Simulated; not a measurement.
# Structural relaxation of a frame of liquid Al2O3 from 3000 K (130 atoms), part 2 of 4

Wanted: the relaxed structure of a frame of liquid Al2O3 from 3000 K (130 atoms) and its electronic structure.

Kohn-Sham DFT, PBE, PAW (set soft_2), plane waves.

The cell: 52 Al and 78 O. The starting topology of bonds comes from the classical model. Sampling is at Γ alone, for a cell whose shortest periodic width is 12 Å.

So far. Step 2 (Single point at the start): Neighbours are counted within 2.38 Å (O-Al).

### Step 3. Relaxation

The atoms are relaxed in the fixed cell, aiming at the force tolerance of the input.

Input file input.yaml:

```yaml
crystal:
  lattice:
    - [11.6556, 0.0, 0.0]
    - [0.0, 11.6556, 0.0]
    - [0.0, 0.0, 11.6556]
  atoms:
    [... the 130 atom lines of step 2 ...]
kpoints:
  mp_grid: { grid: [1, 1, 1] }
hamiltonian:
  xc: pbe
scf:
  occupations: { method: fermi_dirac, width: 0.05 }
output:
  forces: true
relax:
  f_tol: 0.03
  max_steps: 200
```

The run is started by

```sh
$ dft run input.yaml --threads 4 --pin off --max-ram 8192MiB --backend cpu --events-out ev --progress --plain --runs-dir out
```

Numbers of over 12 decimals in the logs are rounded to 6 here.

Log:

```text
[...]
Crystal: 130 atoms, lattice volume = 1583.448 Å³
Basis set: ecut = 420 eV, 31103 PW (Γ), exchange–correlation on 160×160×160 points (8 copies of the dense FFT grid, shifted against one another)
Bands: 442, of which v1, the nominal top of the filled ones, is band 312 counted from 1 (311 counted from 0)
Symmetry: 1 space group operations
[...]
k-points: 1
[...]
SCF iter   1: F=—  HF=-72314.108371 eV  |F-HF|=—  |Δ(HF+E_count)|=         —  Δρ=4.99e-3  dr2=9.30e-1  ethr=1.77e-3  ⟨swp⟩=6.0  Hψ=1992  notcnv=0  defer=55
[...]
SCF iter  11: F=-72313.912703 eV  HF=-72313.912707 eV  |F-HF|=4.05e-6  |Δ(HF+E_count)|=   2.97e-7  Δρ=2.61e-5  dr2=1.01e-5  ethr=3.61e-9  ⟨swp⟩=4.0  Hψ=1066  notcnv=0
SCF 1 converged in 11 iterations: F = -72313.912703 eV  dr2 = 1.01e-5
[...]
relax step   1: F+E_penalty+E_count = -72313.91270323 eV  Δ(F+E_penalty+E_count) = +0.000e0 eV  max|allowed force component| = 1.141e1 eV/Å  Δτ_max = 0.0000 Å  (11 SCF iters, dr2 threshold 2.25e-5 eV, accepted)
[...]
relax step   2: F+E_penalty+E_count = -72337.81024478 eV  Δ(F+E_penalty+E_count) = -2.390e1 eV  max|allowed force component| = 6.188e0 eV/Å  Δτ_max = 0.1950 Å  (8 SCF iters, dr2 threshold 1.00e-4 eV, accepted)
[...]
relax step   3: F+E_penalty+E_count = -72356.03993357 eV  Δ(F+E_penalty+E_count) = -1.823e1 eV  max|allowed force component| = 2.055e0 eV/Å  Δτ_max = 0.1952 Å  (8 SCF iters, dr2 threshold 1.00e-4 eV, accepted)
relax step   4: F+E_penalty+E_count = -72362.25096552 eV  Δ(F+E_penalty+E_count) = -6.211e0 eV  max|allowed force component| = 1.404e0 eV/Å  Δτ_max = 0.1951 Å  (8 SCF iters, dr2 threshold 1.00e-4 eV, accepted)
relax step   5: F+E_penalty+E_count = -72365.07966430 eV  Δ(F+E_penalty+E_count) = -2.829e0 eV  max|allowed force component| = 7.504e-1 eV/Å  Δτ_max = 0.2000 Å  (8 SCF iters, dr2 threshold 1.00e-4 eV, accepted)
relax step   6: F+E_penalty+E_count = -72366.73673672 eV  Δ(F+E_penalty+E_count) = -1.657e0 eV  max|allowed force component| = 8.655e-1 eV/Å  Δτ_max = 0.2000 Å  (6 SCF iters, dr2 threshold 1.00e-4 eV, accepted)
relax step   7: F+E_penalty+E_count = -72368.23679176 eV  Δ(F+E_penalty+E_count) = -1.500e0 eV  max|allowed force component| = 7.338e-1 eV/Å  Δτ_max = 0.2000 Å  (6 SCF iters, dr2 threshold 1.00e-4 eV, accepted)
relax step   8: F+E_penalty+E_count = -72369.57026402 eV  Δ(F+E_penalty+E_count) = -1.333e0 eV  max|allowed force component| = 8.435e-1 eV/Å  Δτ_max = 0.1952 Å  (6 SCF iters, dr2 threshold 1.00e-4 eV, accepted)
relax step   9: F+E_penalty+E_count = -72370.68587465 eV  Δ(F+E_penalty+E_count) = -1.116e0 eV  max|allowed force component| = 6.717e-1 eV/Å  Δτ_max = 0.2000 Å  (6 SCF iters, dr2 threshold 1.00e-4 eV, accepted)
relax step  10: F+E_penalty+E_count = -72371.52016455 eV  Δ(F+E_penalty+E_count) = -8.343e-1 eV  max|allowed force component| = 3.948e-1 eV/Å  Δτ_max = 0.1948 Å  (7 SCF iters, dr2 threshold 1.00e-4 eV, accepted)
relax step  11: F+E_penalty+E_count = -72372.20103709 eV  Δ(F+E_penalty+E_count) = -6.809e-1 eV  max|allowed force component| = 6.070e-1 eV/Å  Δτ_max = 0.2000 Å  (7 SCF iters, dr2 threshold 5.38e-5 eV, accepted)
relax step  12: F+E_penalty+E_count = -72372.86760749 eV  Δ(F+E_penalty+E_count) = -6.666e-1 eV  max|allowed force component| = 8.232e-1 eV/Å  Δτ_max = 0.1912 Å  (6 SCF iters, dr2 threshold 1.00e-4 eV, accepted)
relax step  13: F+E_penalty+E_count = -72373.80642693 eV  Δ(F+E_penalty+E_count) = -9.388e-1 eV  max|allowed force component| = 3.836e-1 eV/Å  Δτ_max = 0.2000 Å  (6 SCF iters, dr2 threshold 1.00e-4 eV, accepted)
relax step  14: F+E_penalty+E_count = -72374.39945462 eV  Δ(F+E_penalty+E_count) = -5.930e-1 eV  max|allowed force component| = 2.108e0 eV/Å  Δτ_max = 0.1901 Å  (7 SCF iters, dr2 threshold 3.20e-5 eV, accepted)
relax step  15: F+E_penalty+E_count = -72375.17888084 eV  Δ(F+E_penalty+E_count) = -7.794e-1 eV  max|allowed force component| = 2.137e0 eV/Å  Δτ_max = 0.2000 Å  (6 SCF iters, dr2 threshold 1.00e-4 eV, accepted)
relax step  16: F+E_penalty+E_count = -72376.06973090 eV  Δ(F+E_penalty+E_count) = -8.909e-1 eV  max|allowed force component| = 6.057e-1 eV/Å  Δτ_max = 0.1944 Å  (6 SCF iters, dr2 threshold 1.00e-4 eV, accepted)
relax step  17: F+E_penalty+E_count = -72376.71948871 eV  Δ(F+E_penalty+E_count) = -6.498e-1 eV  max|allowed force component| = 5.593e-1 eV/Å  Δτ_max = 0.2000 Å  (7 SCF iters, dr2 threshold 2.95e-5 eV, accepted)
relax step  18: F+E_penalty+E_count = -72377.42656044 eV  Δ(F+E_penalty+E_count) = -7.071e-1 eV  max|allowed force component| = 2.642e-1 eV/Å  Δτ_max = 0.2000 Å  (7 SCF iters, dr2 threshold 2.51e-5 eV, accepted)
relax step  19: F+E_penalty+E_count = -72377.68790248 eV  Δ(F+E_penalty+E_count) = -2.613e-1 eV  max|allowed force component| = 1.511e-1 eV/Å  Δτ_max = 0.2000 Å  (7 SCF iters, dr2 threshold 1.56e-5 eV, accepted)
relax step  20: F+E_penalty+E_count = -72377.87818400 eV  Δ(F+E_penalty+E_count) = -1.903e-1 eV  max|allowed force component| = 3.103e-1 eV/Å  Δτ_max = 0.2000 Å  (7 SCF iters, dr2 threshold 5.09e-6 eV, accepted)
relax step  21: F+E_penalty+E_count = -72378.11651387 eV  Δ(F+E_penalty+E_count) = -2.383e-1 eV  max|allowed force component| = 3.724e-1 eV/Å  Δτ_max = 0.1949 Å  (7 SCF iters, dr2 threshold 3.15e-5 eV, accepted)
relax step  22: F+E_penalty+E_count = -72378.34574745 eV  Δ(F+E_penalty+E_count) = -2.292e-1 eV  max|allowed force component| = 8.879e-1 eV/Å  Δτ_max = 0.1968 Å  (6 SCF iters, dr2 threshold 1.00e-4 eV, accepted)
relax step  23: F+E_penalty+E_count = -72378.69490846 eV  Δ(F+E_penalty+E_count) = -3.492e-1 eV  max|allowed force component| = 9.477e-1 eV/Å  Δτ_max = 0.2000 Å  (6 SCF iters, dr2 threshold 1.00e-4 eV, accepted)
relax step  24: F+E_penalty+E_count = -72379.12535305 eV  Δ(F+E_penalty+E_count) = -4.304e-1 eV  max|allowed force component| = 4.841e-1 eV/Å  Δτ_max = 0.1957 Å  (6 SCF iters, dr2 threshold 1.00e-4 eV, accepted)
relax step  25: F+E_penalty+E_count = -72379.51148884 eV  Δ(F+E_penalty+E_count) = -3.861e-1 eV  max|allowed force component| = 7.320e-1 eV/Å  Δτ_max = 0.2000 Å  (6 SCF iters, dr2 threshold 6.11e-5 eV, accepted)
relax step  26: F+E_penalty+E_count = -72379.73808334 eV  Δ(F+E_penalty+E_count) = -2.266e-1 eV  max|allowed force component| = 7.810e-1 eV/Å  Δτ_max = 0.1949 Å  (6 SCF iters, dr2 threshold 1.00e-4 eV, accepted)
relax step  27: F+E_penalty+E_count = -72379.97186173 eV  Δ(F+E_penalty+E_count) = -2.338e-1 eV  max|allowed force component| = 1.272e-1 eV/Å  Δτ_max = 0.2000 Å  (7 SCF iters, dr2 threshold 1.00e-4 eV, accepted)
relax step  28: F+E_penalty+E_count = -72380.03699137 eV  Δ(F+E_penalty+E_count) = -6.513e-2 eV  max|allowed force component| = 1.074e-1 eV/Å  Δτ_max = 0.2000 Å  (9 SCF iters, dr2 threshold 1.01e-6 eV, accepted)
relax step  29: F+E_penalty+E_count = -72380.04743330 eV  Δ(F+E_penalty+E_count) = -1.044e-2 eV  max|allowed force component| = 7.641e-2 eV/Å  Δτ_max = 0.0969 Å  (9 SCF iters, accepted)
relax step  30: F+E_penalty+E_count = -72380.05391235 eV  Δ(F+E_penalty+E_count) = -6.479e-3 eV  max|allowed force component| = 2.928e-2 eV/Å  Δτ_max = 0.0265 Å  (6 SCF iters, dr2 threshold 2.95e-6 eV, accepted)
[...]
relax step  31: F+E_penalty+E_count = -72380.05391289 eV  Δ(F+E_penalty+E_count) = -5.418e-7 eV  max|allowed force component| = 2.946e-2 eV/Å  Δτ_max = 0.0000 Å  (4 SCF iters, accepted)
SCF converged after 4 iterations
Free energy (F): -72380.053913 eV
[...]
Internal energy: -72380.053913 eV  (E = F + TS)
E sigma→0 (E₀):  -72380.053913 eV
Fermi energy:    5.798420 eV
[...]
--- Forces (eV/Å), atoms counted from 1 ---
  atom   1  Al     0.00178748    -0.00932631    -0.00472593
  atom   2  Al     0.00494993     0.00202379    -0.00558254
  atom   3  Al    -0.00480798    -0.02442295     0.00385162
  atom   4  Al     0.00026931     0.00631311     0.00172374
  atom   5  Al    -0.00291033    -0.01185206     0.00215462
  atom   6  Al     0.00357649    -0.00441288     0.00353944
  atom   7  Al    -0.00811469     0.00437951    -0.01509558
  atom   8  Al    -0.00636725    -0.01842840     0.00387587
  atom   9  Al    -0.00508916    -0.00702369     0.00456353
  atom  10  Al     0.00388107    -0.00996118    -0.00843575
  atom  11  Al     0.00069378     0.01789894     0.00312819
  atom  12  Al     0.00495853    -0.00041524    -0.00314955
  atom  13  Al    -0.00833514    -0.00531028     0.00646470
  atom  14  Al    -0.00061598     0.01135475    -0.01097916
[...]
atom 129  O      0.00875029     0.01023195    -0.00268893
  atom 130  O      0.00667559    -0.00079757     0.00136550
  max |Σ_I F_I| component: 5.78e-5 eV/Å
--- Relaxed structure (31 steps of the walk, 31 accepted, 0 SCFs on fresh bases) ---
  F+E_penalty+E_count = -72380.05391289 eV   max|allowed force component| = 2.946e-2 eV/Å
  atoms:
    - { symbol: Al, position: [0.547672, 0.195296, 0.916633] }
    - { symbol: Al, position: [0.879126, 0.493970, 0.825142] }
    - { symbol: Al, position: [0.404723, 0.082353, 0.122843] }
    - { symbol: Al, position: [-0.024373, 0.714458, 0.714858] }
[...]
- { symbol: O, position: [0.068576, 0.657882, 0.062354] }
```

It took 4.1 min on 4 threads of Intel Xeon Platinum 8488C (Sapphire Rapids), shared host; peak memory 2.2 GiB; 16 min of CPU time.

Relaxation path (22 of 31):

```tsv
step	energy less that of the first step (eV)	largest force component (eV/Å)
1	0.0000	11.4069
2	-23.8975	6.1879
4	-48.3383	1.4042
5	-51.1670	0.7504
7	-54.3241	0.7338
8	-55.6576	0.8435
10	-57.6075	0.3948
11	-58.2883	0.6070
12	-58.9549	0.8232
14	-60.4868	2.1084
15	-61.2662	2.1370
17	-62.8068	0.5593
18	-63.5139	0.2642
20	-63.9655	0.3103
21	-64.2038	0.3724
22	-64.4330	0.8879
24	-65.2127	0.4840
25	-65.5988	0.7320
27	-66.0592	0.1272
28	-66.1243	0.1074
30	-66.1412	0.0293
31	-66.1412	0.0295
```

The atoms that moved most (Å):

```tsv
atom	dx	dy	dz	length
Al22	0.684	0.360	-1.373	1.576
O121	0.671	-0.333	1.228	1.439
O90	-0.102	-1.179	-0.750	1.401
Al9	0.968	0.545	0.759	1.346
O128	-1.273	0.062	0.396	1.334
O125	-0.546	1.032	0.644	1.334
Al48	0.592	-0.379	-1.132	1.332
O81	-0.184	-0.259	1.233	1.273
```

The relaxation changed the energy by -509 meV/atom, and atoms moved by 0.73 Å r.m.s., 1.6 Å at most.

### Step 4. Structure statistics after relaxation

Bonds before and after, by the cutoffs listed below:

```tsv
pair	bonds before	bonds after	mean before (Å)	mean after (Å)	spread before (Å)	spread after (Å)
O-Al	220	229	1.869	1.844	0.226	0.097
```

Density 2.78 g/cm³, 12.18 Å³ an atom.

Pair distribution functions g(r), in bins of 0.2 Å:

```tsv
r (Å)	total	O-O	O-Al	Al-Al
1.60	0.05	0.00	0.11	0.00
1.80	4.20	0.00	8.75	0.00
2.00	0.73	0.00	1.52	0.00
2.20	0.06	0.00	0.13	0.00
2.40	0.15	0.39	0.03	0.00
2.60	0.75	1.71	0.04	0.75
2.80	1.44	3.20	0.10	1.50
3.00	1.11	2.05	0.27	1.46
3.20	1.29	1.41	0.67	2.88
3.40	1.11	0.57	1.21	2.03
3.60	0.83	0.59	1.04	0.75
3.80	0.76	0.60	1.02	0.32
4.00	0.95	0.63	1.33	0.52
4.20	1.04	0.51	1.62	0.47
4.40	1.10	0.64	1.50	0.88
4.60	1.03	0.87	1.25	0.75
4.80	1.08	1.29	0.95	0.95
5.00	1.00	1.30	0.69	1.25
5.20	1.06	1.48	0.64	1.39
5.40	0.96	1.25	0.70	1.10
5.60	1.01	1.21	0.82	1.13
```

Bonds by pair of elements; cutoffs follow the first minimum of g(r), held within bounds set by covalent radii, and pairs that aren't listed don't count as bonded:

```tsv
pair A-B	cutoff (Å)	bonds	mean length (Å)	spread (Å)	shortest (Å)	B about A	A about B
O-Al	2.49	229	1.84	0.097	1.69	2.94	4.40
```

How many atoms have how many bonded neighbours:

```tsv
element	mean	2	3	4	5	6
Al	4.40	0	0	32	19	1
O	2.94	11	61	6	0	0
```

Bond angles (no mean is given where the spread exceeds 20°):

```tsv
angle	count	mean (°)	spread (°)
O-Al-O	397	-	-
Al-O-Al	230	116	19.1
```

Oxygen atoms by the number of network formers (Si, P, Ge, B, Al, As, Ga) bound to them:

```tsv
network formers bound to O	O atoms	per cent
0	0	0
1	0	0
2	11	14.1
3	61	78.2
4	6	7.7
```

Network units: each former by its oxygen neighbours and how many of them bridge to another former:

```tsv
former	O neighbours	bridging O	atoms
Al	4	4	32
Al	5	5	19
Al	6	6	1
```

Bond length by coordination (bonds to H left out):

```tsv
element	coordination	atoms	mean bond length (Å)
Al	4	32	1.80
Al	5	19	1.89
Al	6	1	1.98
O	2	11	1.73
O	3	61	1.84
O	4	6	1.96
```

Rings of the network by King's shortest-path rule, up to 12 atoms, one path for each pair of neighbours; H, halogens, alkali and alkaline-earth atoms are left out, and the last column divides by all other atoms, bonded or not:

```tsv
ring size (atoms)	rings	per network atom
4	37	0.285
6	71	0.546
8	92	0.708
10	43	0.331
12	5	0.038
```

For some of the pairs, g(r) has its first main peak near 2.8 Å (O-O) and 1.8 Å (O-Al). Counting bonds as in the table, 62 % of Al atoms have 4 and 78 % of O atoms have 3 bonded neighbours. 14 % of the oxygens bridge two formers (Al) and 0 % are non-bridging; 78 % join three; 8 % join four. The commonest Al unit has 4 oxygens, 4 of them shared with other formers (32 of 52 atoms). Bonds at O atoms with 2 neighbours average 1.73 Å, against 1.96 Å at those with 4. Rings of 8 atoms are the most common (37 % of those counted); sizes run from 4 to 12, where the search stops.

(Continued in part 3 of 4.)

[Logs are printed without paths, hosts, clocks, repeated set-up lines and the standing remarks that a program may print on its own settings, such as how far it seeks lower states.]

[Hosts, paths, dates, database ids (printed as entryN), source tags and the programs' standing remarks are cut or masked in the printed files.]
